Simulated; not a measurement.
# 2H-TiBr2 monolayer in a perpendicular field

What dipole does a perpendicular field induce in the 2H-TiBr2 monolayer, and does the gap follow? A positive field points along +c.

Calculated with an electronic-structure code; plane-wave DFT, PBE-D4, built-in PAW, in the first sound run; inputs show where later runs differ.

Most raw output is cut from this account.

## (1) The starting structure

The cell holds 3 atoms: 2 Br and 1 Ti. Cell: a = 3.614 Å, b = 3.614 Å, c = 21.552 Å, α = 90.0°, β = 90.0°, γ = 120.0°. Vacuum lies along c.

As a file:

```cif
data_structure
_symmetry_space_group_name_H-M 'P 1'
_symmetry_Int_Tables_number 1
_cell_length_a 3.6142
_cell_length_b 3.6142
_cell_length_c 21.5516
_cell_angle_alpha 90.000
_cell_angle_beta 90.000
_cell_angle_gamma 120.000
_cell_volume 243.80
loop_
_atom_site_label
_atom_site_type_symbol
_atom_site_fract_x
_atom_site_fract_y
_atom_site_fract_z
_atom_site_occupancy
Br1 Br 0.33333 0.66667 0.41760 1
Ti2 Ti 0.00000 0.00000 0.50000 1
Br3 Br 0.33333 0.66667 0.58240 1
```

## (2) Relaxing the slab

The starting cell is a guess, so the in-plane lattice and the atoms are relaxed first, with the slab cut off from its images along the normal. The program lengthens the vector along the normal by itself, so c and the volume that it reports differ from the typed ones.

Input file input.yaml:

```yaml
crystal:
  lattice:
    - [3.61416, 0.0, 0.0]
    - [-1.80708, 3.1299543733, 0.0]
    - [0.0, 0.0, 21.5516470347]
  atoms:
    - { symbol: Br, position: [0.3333333333, 0.6666666667, 0.417601494] }
    - { symbol: Ti, position: [0.0, 0.0, 0.5] }
    - { symbol: Br, position: [0.3333333333, 0.6666666667, 0.582398506] }
  periodic: [true, true, false]
kpoints:
  mp_grid: { grid: [12, 12, 1] }
hamiltonian:
  xc: pbe
  dispersion: d4
scf:
  occupations: { method: fermi_dirac, width: 0.05 }
  convergence: { dr2_threshold: 1.0e-09 }
relax:
  f_tol: 0.004
  max_steps: 90
  cell: {}
output:
  write_potential: true
  write_density: true
  volumetric_format: npy
```

The run is started by

```bash
$ dft run input.yaml --threads 4 --pin off --max-ram 6144MiB --backend cpu --events-out ev --progress --plain --runs-dir out
```

The job ended after 22 s (4 threads of Arm Neoverse V1, shared host; peak memory 0.59 GiB; 85 s of CPU time).

The steps of the relaxation:

```
step  energy less that of the first step (eV)  largest force component (eV/Å)  volume (Å³)
   1                                   0.0000                          0.9714       349.58
   2                                  -0.1599                          0.8335       336.00
   3                                  -0.2738                          0.0704       320.79
   4                                  -0.2782                          0.0014       315.02
   5                                  -0.2782                          0.0010       315.69
  6*                                  -0.2774                          0.0008       315.69
```

Relaxation steps marked * repeat the geometry before them on a plane-wave basis chosen anew for their cell, so energy and pressure can jump there.

Forces are held to the 12 operations that the run works with; a distortion that breaks them can't arise in this run.

```
cell as run  before  after  change
      a (Å)   3.614  3.434  -5.0 %
      b (Å)   3.614  3.434  -5.0 %
```

The atoms that moved most (Å, along periodic axes as changes of fractional coordinates times the final cell, across vacuum about the mean position):

```
atom     dx     dy      dz  length
 Br3  0.000  0.000  -0.087   0.087
 Br1  0.000  0.000   0.087   0.087
```

The relaxed structure:

```xyz
3
Lattice="3.4345 0.0000 0.0000 -1.7172 2.9743 0.0000 0.0000 0.0000 30.9033" Properties=species:S:1:pos:R:3
Br    0.0000    1.9829    9.0866
Ti    0.0000    0.0000   10.7758
Br    0.0000    1.9829   12.4651
```

The lattice constant a goes from 3.614 to 3.434 Å.

## (3) Atoms held, field 0

A sawtooth potential applies the field, turning back in the middle of the vacuum. With the dipole correction the typed value is the field outside the slab. The induced dipole is small, so the SCF threshold is tight.

The cell differs from the one that the last finished run ended in (c 30.903 → 21.378 Å).

Input file input.yaml:

```yaml
crystal:
  lattice:
    - [3.4344772984, 0.0, 0.0]
    - [-1.7172386492, 2.9743445892, 0.0]
    - [0.0, 0.0, 21.3784787909]
  atoms:
    - { symbol: Br, position: [0.3333333333, 0.6666666667, 0.4209841162] }
    - { symbol: Ti, position: [0.0, 0.0, 0.5] }
    - { symbol: Br, position: [0.3333333333, 0.6666666667, 0.5790158838] }
kpoints:
  mp_grid: { grid: [18, 18, 1] }
  band_path:
    path: [[0, 0, 0], [0.5, 0, 0], [0.33333333, 0.33333333, 0], [0, 0, 0]]
    npoints: 16
hamiltonian:
  xc: pbe
  dispersion: d4
scf:
  occupations: { method: fermi_dirac, width: 0.02585 }
  convergence: { dr2_threshold: 1.0e-10 }
efield:
  axis: 3
  dipole_correction: true
  ramp_position: 0.97
  ramp_width: 0.06
  amplitude: 0
output:
  dos: { projected: true, e_range: [-6, 5] }
  bader: true
  write_potential: true
  write_density: true
  volumetric_format: npy
  elf: true
```

It took 12 s on 4 threads; peak memory 0.53 GiB; 45 s of CPU time.

Numbers from this step:

- dipole along the normal: -2.22e-7 e·Å
- gap along the path: 0.7996 eV
- smallest direct gap along the path: 1.029 eV
- ionisation energy, upper face: 3.855 eV
- electron affinity, upper face: 3.056 eV
- gap, the smaller of path and mesh: 0.7996 eV

Running mean over a fixed 2.5 Å (it still follows the layers) of the planar mean; the ramp of the sawtooth is left out. Electron's electrostatic potential energy less the Fermi level against z:

z (Å), electron's electrostatic potential energy less the Fermi level (eV) and a bar from the least value:
```
     2.97       3.48 ##############################
     3.41       3.48 ##############################
     3.86       3.48 ##############################
     4.16       3.48 ##############################
     4.60       3.48 ##############################
     5.05       3.48 ##############################
     5.49       3.48 ##############################
     5.94       3.46 ##############################
     6.24       3.43 ##############################
     6.68       3.25 #############################
     7.13       2.52 ############################
     7.57       0.25 ######################
     8.02      -2.73 ###############
     8.46      -4.90 ##########
     8.76      -5.87 ########
     9.20      -7.68 ####
     9.65      -9.25 
    10.10      -8.96 #
    10.54      -7.57 ####
    10.84      -7.57 ####
    11.28      -8.96 #
    11.73      -9.25 
    12.17      -7.68 ####
    12.62      -5.87 ########
    12.92      -4.90 ##########
    13.36      -2.73 ###############
    13.81       0.25 ######################
    14.25       2.52 ############################
    14.70       3.25 #############################
    15.14       3.43 ##############################
    15.44       3.46 ##############################
    15.89       3.48 ##############################
    16.33       3.48 ##############################
    16.78       3.48 ##############################
    17.22       3.48 ##############################
    17.52       3.48 ##############################
    17.96       3.48 ##############################
    18.41       3.48 ##############################
```

The density of states has structure finer than the step of the table below, so its rows give means over 0.2 eV, whole bins alone (the curve runs from -6 to 0.45 eV). Peaks (eV: height): -5.97: 9.66, -5.92: 8.69, -4.76: 10.1, -4.51: 6.50, -4.40: 12.0, -0.90: 5.37.

Density of states against energy, zero at the Fermi level of the run, which the smearing sets inside the gap; means over each step:

energy (eV), density of states (states/eV a cell) and a bar:
```
     -5.8        1.5 ######
     -5.6        1.6 #######
     -5.4        1.8 ########
     -5.2        1.9 ########
     -5.0        2.4 ##########
     -4.8        4.2 ##################
     -4.6        4.4 ###################
     -4.4        7.0 ##############################
     -4.2        3.9 ################
     -4.0        3.5 ###############
     -3.8        2.5 ###########
     -3.6        0.8 ###
     -3.4        0.5 ##
     -3.2        0.0 
     -3.0        0.0 
     -2.8        0.0 
     -2.6        0.0 
     -2.4        0.0 
     -2.2        0.0 
     -2.0        0.0 
     -1.8        0.0 
     -1.6        0.0 
     -1.4        0.0 
     -1.2        1.6 #######
     -1.0        3.3 ##############
     -0.8        3.3 ##############
     -0.6        1.5 ######
     -0.4        0.3 #
     -0.2        0.0
```

Projected DOS per atom over height of the atomic layer and energy from the Fermi level. Layers: Br Ti Br from below.

Ten even steps from '0' (0.00 states/eV) to '9' (3.12 states/eV), each cell a mean:
```
010
000
000
030
090
050
000
000
000
000
000
000
000
000
313
515
929
515
313
202
202
414
```
Columns: height of the atomic layer (Å) from 9 to 12.4; rows upwards: energy from the Fermi level (eV) from -5.96 to 0.43.

Electronic bands along the path, in eV, zero at the Fermi level of the run, which the smearing sets inside the gap:

```
  point  band 10  band 11  band 12  band 13  band 14  band 15  band 16  band 17
      Γ    -3.75    -3.34    -3.34    -0.65     0.64     0.64     0.78     0.78
halfway    -4.49    -4.02    -3.89    -0.95     0.58     0.74     0.90     1.29
      M    -4.55    -4.43    -4.06    -1.26     1.11     1.15     1.42     1.59
halfway    -5.11    -5.03    -4.42    -0.81     0.90     1.30     1.32     1.65
      K    -5.84    -5.71    -4.42    -0.37     0.66     1.16     1.43     1.84
halfway    -4.73    -4.28    -4.18    -0.90     0.46     0.90     0.95     1.48
      Γ    -3.75    -3.34    -3.34    -0.65     0.64     0.64     0.78     0.78
```

Electrostatic potential energy in the ca plane at fractional y = 0.667, with atoms of Br within 0.2 Å of it. With pseudopotentials it is smooth inside the atoms' cores, unlike the true potential.

Ten even steps from '0' (-66 eV) to '9' (4 eV), each cell a mean:
```
99999999999999999999999888899999999999999999
99999999999999999999999888899999999999999999
99999999999999999999999888999999999999999999
99999999999999999986689999987679999999999999
99999999999999999840038999851026999999999999
99999999999999999710006999830004999999999999
99999999999999999720017999840005999999999999
99999999999999999963258999974248999999999999
99999999999999999998889988998889999999999999
```
Columns run along c (16.0 Å, from fractional 0.09 to 0.83 of the cell; values clipped at the 3rd and 97th percentile), rows up along a (3.4 Å). Atoms in or near the plane, at fractional coordinates: Br at (0.42, 0.33), Br at (0.58, 0.33).

ELF in the ca plane at fractional y = 0.667, with atoms of Br within 0.2 Å of it. It is the smooth field of the valence electrons, not physical close to the nuclei.

Ten even steps from '0' (0.00) to '9' (0.90), each cell a mean:
```
00000000000000000123321121013322100000000000
00000000000000000001110121001110000000000000
00000000000000002456652111146664310000000000
00000000000000136899996211489999752000000000
00000000000001358995488412796479974100000000
00000000000001369970048513771039985200000000
00000000000001368982158513782049974200000000
00000000000000257998898412698899863100000000
00000000000000024688884111268887531000000000
```
Columns run along c (16.0 Å, from fractional 0.09 to 0.83 of the cell), rows up along a (3.4 Å). Atoms in or near the plane, at fractional coordinates: Br at (0.42, 0.33), Br at (0.58, 0.33).

Valence density in the ca plane at fractional y = 0.667, with atoms of Br within 0.2 Å of it. It is the smooth field of the valence electrons, not physical close to the nuclei.

Ten even steps from '0' (0.0 e/Å³) to '9' (1.1 e/Å³), each cell a mean:
```
00000000000000000001111122111110000000000000
00000000000000000000111232111100000000000000
00000000000000000012221122122211000000000000
00000000000000000247763111247763100000000000
00000000000000001499995211389997200000000000
00000000000000001694287311495279300000000000
00000000000000001596596211497598300000000000
00000000000000000379984211369985100000000000
00000000000000000124432111234431000000000000
```
Columns run along c (16.0 Å, from fractional 0.09 to 0.83 of the cell), rows up along a (3.4 Å). Atoms in or near the plane, at fractional coordinates: Br at (0.42, 0.33), Br at (0.58, 0.33).

The gap is 0.80 eV, with the valence edge 3.86 eV and the conduction edge 3.06 eV under the upper vacuum level.

## (4) Single point, field 0.03 V/Å

Changes to input.yaml since step 3:

```diff
@@ -25,6 +25,4 @@
   ramp_width: 0.06
-  amplitude: 0
+  amplitude: 0.03
 output:
-  dos: { projected: true, e_range: [-6, 5] }
-  bader: true
   write_potential: true
@@ -32,2 +30 @@
   volumetric_format: npy
-  elf: true
```

Wall time 7.5 s (4 threads); peak memory 0.5 GiB; 29 s of CPU time.

The dipole is 0.00880 e·Å, and the gap 0.800 eV.

## (5) Single point, field -0.03 V/Å

Changes to input.yaml since step 4:

```diff
@@ -25,3 +25,3 @@
   ramp_width: 0.06
-  amplitude: 0.03
+  amplitude: -0.03
 output:
```

It took 7.4 s on 4 threads; peak memory 0.5 GiB.

The dipole is -0.00880 e·Å, and the gap 0.800 eV.

## (6) Atoms held, field 0.15 V/Å

Changes to input.yaml since step 5:

```diff
@@ -25,3 +25,3 @@
   ramp_width: 0.06
-  amplitude: -0.03
+  amplitude: 0.15
 output:
```

It took 7.7 s on 4 threads; peak memory 0.51 GiB; 28 s of CPU time.

The dipole is 0.0440 e·Å, and the gap 0.799 eV.

## (7) Single point, field 0.25 V/Å

Changes to input.yaml since step 6:

```diff
@@ -25,3 +25,3 @@
   ramp_width: 0.06
-  amplitude: 0.15
+  amplitude: 0.25
 output:
```

The job ended after 7.4 s (4 threads; peak memory 0.5 GiB; 29 s of CPU time).

The dipole is 0.0734 e·Å, and the gap 0.798 eV.

## (8) Single point, field -0.25 V/Å

Changes to input.yaml since step 7:

```diff
@@ -25,4 +25,6 @@
   ramp_width: 0.06
-  amplitude: 0.25
+  amplitude: -0.25
 output:
+  dos: { projected: true, e_range: [-6, 5] }
+  bader: true
   write_potential: true
@@ -30 +32,2 @@
   volumetric_format: npy
+  elf: true
```

The job ended after 12 s (4 threads; peak memory 0.51 GiB).

The dipole is -0.0734 e·Å, and the gap 0.798 eV.

## (9) Response, atoms held

This step: plane-wave DFT, PBE-D4, built-in PAW; response to a field along the normal, atoms held.

The dipoles give the slope, and the difference of two potentials shows where the field is screened.

This step gave:

```yaml
equivalent_conductor_thickness_p_eps_0ae: 5.196 Å
distance_between_the_outer_atoms: 3.378 Å
```

Dipole of the cell against applied field:

```
applied field (V/Å)  dipole of the cell (e·Å)
             -0.250                   -0.0734
             -0.030                  -0.00880
              0.000                   -2.2e-7
              0.030                   0.00880
              0.150                    0.0440
              0.250                    0.0734
```

Local field over the applied field, running mean. From the potentials at -0.03 and 0.03 V/Å; running mean over 2.5 Å. Table of local field over applied field by z:

```
z (Å)  local field over applied field
  4.5                           0.999
  5.0                           0.996
  5.5                           0.989
  6.0                           0.970
  6.5                           0.921
  7.0                           0.819
  7.5                           0.665
  8.0                           0.490
  8.5                           0.317
  9.0                           0.188
  9.5                           0.123
 10.0                           0.110
 10.5                           0.109
 11.0                           0.110
 11.5                           0.111
 12.0                           0.133
 12.5                           0.213
 13.0                           0.357
 13.5                           0.534
 14.0                           0.705
 14.5                           0.849
 15.0                           0.938
 15.5                           0.976
 16.0                           0.992
 16.5                           0.997
 17.0                           0.999
```

Electrons, planar mean, per unit field. Table of induced electron density by z:

```
z (Å)  induced electron density (e/Å³ per V/Å)
 4.01                                   2.3e-6
 4.31                                   4.1e-6
 4.75                                   1.0e-5
 5.05                                   1.8e-5
 5.49                                   4.7e-5
 5.79                                   8.7e-5
 6.24                                   2.2e-4
 6.53                                   4.0e-4
 6.83                                   7.2e-4
 7.27                                  0.00163
 7.57                                  0.00258
 8.02                                  0.00365
 8.31                                  0.00289
 8.76                                  0.00121
 9.06                                  0.00105
 9.35                                   4.7e-4
 9.80                                 -0.00120
10.10                                 -0.00109
10.54                                   1.0e-4
10.84                                  -1.0e-4
11.28                                  0.00109
11.58                                  0.00120
12.03                                  -4.7e-4
12.32                                 -0.00105
12.62                                 -0.00121
13.06                                 -0.00289
13.36                                 -0.00365
13.81                                 -0.00258
14.10                                 -0.00163
14.55                                  -7.2e-4
14.85                                  -4.0e-4
15.14                                  -2.2e-4
15.59                                  -8.7e-5
15.89                                  -4.7e-5
16.33                                  -1.8e-5
16.63                                  -1.0e-5
17.07                                  -4.1e-6
17.37                                  -2.3e-6
```

The smaller of the gaps on the path and on the k-mesh, counted as 0 under 0.03 eV. The gap by applied field:

```
applied field (V/Å)  gap (eV)
             -0.250     0.798
             -0.030     0.800
              0.000     0.800
              0.030     0.800
              0.150     0.799
              0.250     0.798
```

By hand: between -0.03 and 0.03 V/Å the dipole changes by 0.01760 e·Å, a slope of 0.2933 e·Å²/V. A perfect conductor of thickness t has p = ε₀AEt, so t = 180.95 × 0.2933 / 10.215 = 5.20 Å (e/ε₀ = 180.95 V·Å, A in Å²).

The induced dipole is that of a conductor 5.20 Å thick.

## (10) Relaxing in the field, field 0.1 V/Å

This step: plane-wave DFT, PBE-D4, built-in PAW.

Now the atoms may follow the field. A weak field makes forces of meV/Å to tens of meV/Å, so the force tolerance is set well below the usual one.

input.yaml, the sections that differ from step 8:

```yaml
kpoints:
  mp_grid: { grid: [12, 12, 1] }
efield:
  axis: 3
  dipole_correction: true
  ramp_position: 0.97
  ramp_width: 0.06
  amplitude: 0.1
relax:
  f_tol: 0.001
  max_steps: 60
output:
  write_potential: true
  write_density: true
  volumetric_format: npy
# crystal, hamiltonian, scf: as in step 8
```

The job ended after 5.6 s (4 threads; peak memory 0.45 GiB).

Hardly anything moved in the relaxation; the energy changed by under 0.2 meV an atom.

This step gave:

* dipole along the normal: 0.02955 e·Å

The relaxation took 3 steps and lowered the energy by 1.1e-5 eV; the largest force on the free atoms ends at 5.3e-5 eV/Å.

The dipole is 0.0296 e·Å, and the gap on the mesh 0.824 eV.

## (11) Field on, atoms free, field -0.1 V/Å

The opposite sign, again from the field-free geometry; the difference of the two cancels what relaxes without a field.

Changes to input.yaml since step 10:

```diff
@@ -22,3 +22,3 @@
   ramp_width: 0.06
-  amplitude: 0.1
+  amplitude: -0.1
 relax:
```

Elapsed: 5.7 s, on 4 threads; peak memory 0.45 GiB; 21 s of CPU time.

No atom moved by 0.005 Å in the relaxation.

Numbers from this step:

```yaml
dipole_along_the_normal: -0.02955 e·Å
```

The relaxation took 3 steps and lowered the energy by 1.1e-5 eV; the largest force on the free atoms ends at 5.3e-5 eV/Å.

The dipole is -0.0296 e·Å, and the gap on the mesh 0.824 eV.

(Continued in part 2 of 2.)

[Logs are printed without paths, hosts, clocks, repeated set-up lines and the standing remarks that a program may print on its own settings, such as how far it seeks lower states.]

[Hosts, paths, dates, database ids (printed as entryN), source tags and the programs' standing remarks are cut or masked in the printed files.]

[Maps of the electrostatic potential energy from the program leave out the sawtooth potential of an applied field or a dipole correction, so their vacuum need not be flat; planar profiles and work functions include it.]

[The density of states shown here was stored with 400 of the rows of the run's finer table, so its peaks can read low, often by over a quarter, or be missed, and its means over a window can be off by a tenth or more.]
